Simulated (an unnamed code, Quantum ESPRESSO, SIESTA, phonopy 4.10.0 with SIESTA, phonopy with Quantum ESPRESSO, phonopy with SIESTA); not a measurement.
# Li3SCl (Pm-3m): what a setting does to phonons from forces, part 3 of 3

Wanted: convergence of finite-displacement phonons of Li3SCl (Pm-3m).

Quantum ESPRESSO 7.5; DFT PBE, plane waves, GBRV ultrasoft pseudopotentials (first level; the others are named where they enter).

So far, highest optical zone-centre mode (no LO-TO term) (cm⁻¹): step 5 (force constants by phonopy, Quantum ESPRESSO PBE (own cell)) 560; step 8 (force constants by phonopy, energy shift 0.005 Ry) 594; step 11 (from forces to phonons, energy shift 0.01 Ry) 592; step 14 (force constants by phonopy, energy shift 0.02 Ry) 574.

The structure was built from a prototype and need not be the compound's stable phase.

## 17. From forces to phonons, energy shift 0.05 Ry

Level of this step: DFT PBE, numerical atomic orbitals (DZP), PseudoDojo norm-conserving pseudopotentials converted to PSML (phonopy 4.10.0 with SIESTA).

File phonons.py:

```python
import numpy as np
import phonopy

ph = phonopy.load('phonopy_disp.yaml', produce_fc=False, is_nac=False)
f = np.load('forces.npy')
ph.forces = f - f.mean(axis=1, keepdims=True)
ph.produce_force_constants()
ph.symmetrize_force_constants()
ph.run_qpoints([[0, 0, 0]])
print('THz', np.round(ph.qpoints.frequencies[0], 3))
ph.set_irreps([0, 0, 0], degeneracy_tolerance=0.05)
ph.show_irreps()
```

Launch:

```console
> python phonons.py
```

Output:

```text
THz [-10.15  -10.15  -10.15   -7.449  -7.449  -7.449  -0.     -0.      0.
   5.589   5.589   5.589  16.276  16.276  16.276]

-------------------------------
  Irreducible representations
-------------------------------
q-point: [0. 0. 0.]
Point group: m-3m
Point group at q-point: m-3m

Original rotation matrices:

     1         2         3         4         5         6
 --------  --------  --------  --------  --------  --------
  1  0  0  -1  0  0   0 -1  0   0  1  0  -1  0  0   1  0  0
  0  1  0   0 -1  0   1  0  0  -1  0  0   0 -1  0   0  1  0
  0  0  1   0  0 -1   0  0  1   0  0 -1   0  0  1   0  0 -1

     7         8         9        10        11        12
 --------  --------  --------  --------  --------  --------
[...]
13        14        15        16        17        18
 --------  --------  --------  --------  --------  --------
[...]
37        38        39        40        41        42
[...]
43        44        45        46        47        48
[...]
Transformation matrix:

 1.000  0.000  0.000
[...]
C2        sgd       C3        S6        C4        S4
[...]
C3        S6        C2        sgd       C3        S6
[...]
C4        S4        C3        S6        C4        S4
[...]
C3        S6        C2        sgd       C3        S6
 --------  --------  --------  --------  --------  --------
[...]
C2        sgd       C3        S6        C4        S4
 --------  --------  --------  --------  --------  --------
[...]
0  0 -1   0  0  1   0  0 -1   0  0  1   0  0 -1   0  0  1
  0 -1  0   0  1  0  -1  0  0   1  0  0   0  1  0   0 -1  0

Character table:

  1 ( -10.150): T2u
    ( 3,   0.0) ( 3, 180.0) ( 1, 180.0) ( 1,   0.0) ( 1, 180.0) ( 1,   0.0)
    ( 1, 180.0) ( 1,   0.0) ( 1, 180.0) ( 1,   0.0) ( 1,   0.0) ( 1, 180.0)
    ( 1, 180.0) ( 1,   0.0) ( 1,   0.0) ( 1, 180.0) ( 0,   0.0) ( 0,   0.0)
[...]
4 (  -7.449): T1u
[...]
7 (  -0.000): T1u
[...]
10 (   5.589): T1u
[...]
13 (  16.276): T1u
[...]
( 0,   0.0) ( 0,   0.0) ( 1, 180.0) ( 1,   0.0) ( 0,   0.0) ( 0,   0.0)
    ( 1, 180.0) ( 1,   0.0) ( 0,   0.0) ( 0,   0.0) ( 1,   0.0) ( 1, 180.0)
```

The highest optical mode goes from 560 cm⁻¹ in the first run to 543 cm⁻¹ in the same cell.

## 18. The two compared: Quantum ESPRESSO PBE GBRV ultrasoft 45 (own cell) and SIESTA PBE DZP, shift 0.05 Ry

Worked out from the results:

```yaml
root_mean_square_difference: 120.1 cm⁻¹
largest_difference: 216.8 cm⁻¹
```

Optical modes, paired by symmetry label. Frequencies side by side, by row:

```
q (reciprocal lattice)  mode  Quantum ESPRESSO PBE GBRV ultrasoft 45 (own cell) (cm⁻¹)  SIESTA PBE DZP, shift 0.05 Ry (cm⁻¹)
                 0 0 0     1                                                    -147.4                                -248.5
                 0 0 0     2                                                    -147.4                                -248.5
                 0 0 0     3                                                    -147.4                                -248.5
                 0 0 0     4                                                    -121.7                                -338.6
                 0 0 0     5                                                    -121.7                                -338.6
                 0 0 0     6                                                    -121.7                                -338.6
                 0 0 0    10                                                     172.7                                 186.4
                 0 0 0    11                                                     172.7                                 186.4
                 0 0 0    12                                                     172.7                                 186.4
                 0 0 0    13                                                     559.8                                 542.9
                 0 0 0    14                                                     559.8                                 542.9
                 0 0 0    15                                                     559.8                                 542.9
```

The largest difference on the solved modes is 216.8 cm⁻¹, 39 % of the first level's highest frequency, on a mode that goes from 122i to 339i cm⁻¹.

## 19. The ladder

Results are set side by side.

Optical modes at the zone centre, no LO-TO term. Levels:

```
                                            level  volume (Å³/atom)  highest (cm⁻¹)  median (cm⁻¹)  lowest optical (cm⁻¹)  imaginary modes
Quantum ESPRESSO PBE GBRV ultrasoft 45 (own cell)             19.36           559.8           25.5                 -147.4                6
                    SIESTA PBE DZP, shift 0.005 Ry             19.36           594.2           23.8                 -133.4                6
                     SIESTA PBE DZP, shift 0.01 Ry             19.36           592.1           13.4                   -170                6
                     SIESTA PBE DZP, shift 0.02 Ry             19.36           574.1            6.4                 -236.7                6
                     SIESTA PBE DZP, shift 0.05 Ry             19.36           542.9            -31                 -338.6                6
```

The highest mode spans 542.9 to 594.2 cm⁻¹ over the rows.

## 20. Summary of results

| Property | Result |
| --- | --- |
| space group after relaxation | Pm-3m |
| highest and lowest optical mode, Quantum ESPRESSO PBE GBRV ultrasoft 45 (own cell) | 560 and -147 cm⁻¹ |
| highest and lowest optical mode, SIESTA PBE DZP, shift 0.005 Ry | 594 and -133 cm⁻¹ |
| highest and lowest optical mode, SIESTA PBE DZP, shift 0.01 Ry | 592 and -170 cm⁻¹ |
| highest and lowest optical mode, SIESTA PBE DZP, shift 0.02 Ry | 574 and -237 cm⁻¹ |
| highest and lowest optical mode, SIESTA PBE DZP, shift 0.05 Ry | 543 and -339 cm⁻¹ |
| highest optical zone-centre mode (no LO-TO term) (first level) | 559.8 cm⁻¹ |

In words: No other member holds the modes within 6 cm⁻¹ of shift 0.005 Ry; the nearest moves one by 47.2 cm⁻¹, so the series doesn't show convergence. Against the plane-wave reference shift 0.005 Ry misses by 3.3 % of its highest frequency (root mean square), an offset that the series doesn't resolve (program, basis, potentials). With Quantum ESPRESSO PBE the optical modes of Li3SCl at the zone centre run from 147i to 560 cm⁻¹, so the structure is a saddle point at this level. Without the LO-TO term the highest polar mode is the transverse one. Every level has imaginary modes at the zone centre, so this structure is a saddle point. All members share one cell. These are harmonic frequencies at zero temperature: anharmonic shifts and linewidths and thermal expansion are left out. The structure is a hypothetical one, built on a prototype.

Wall times in the study that this comes from, which may hold more runs than are used here (PBE, Li3SCl, 5 atoms, k-mesh 4×4×4), all on 2 threads of AMD EPYC 7B13 (Zen 3), shared host:

| program | run | cutoff | basis | supercell | runs | wall time |
| --- | --- | --- | --- | --- | --- | --- |
| unnamed code | SCF | 420 eV | – | – | 1 | 0.74 s |

[Host names and launcher messages were left out of these logs when they were recorded.]

[Logs are printed without paths, hosts, clocks, repeated set-up lines and the standing remarks that a program may print on its own settings, such as how far it seeks lower states.]

[Hosts, paths, dates, database ids (printed as entryN), source tags and the programs' standing remarks are cut or masked in the printed files.]
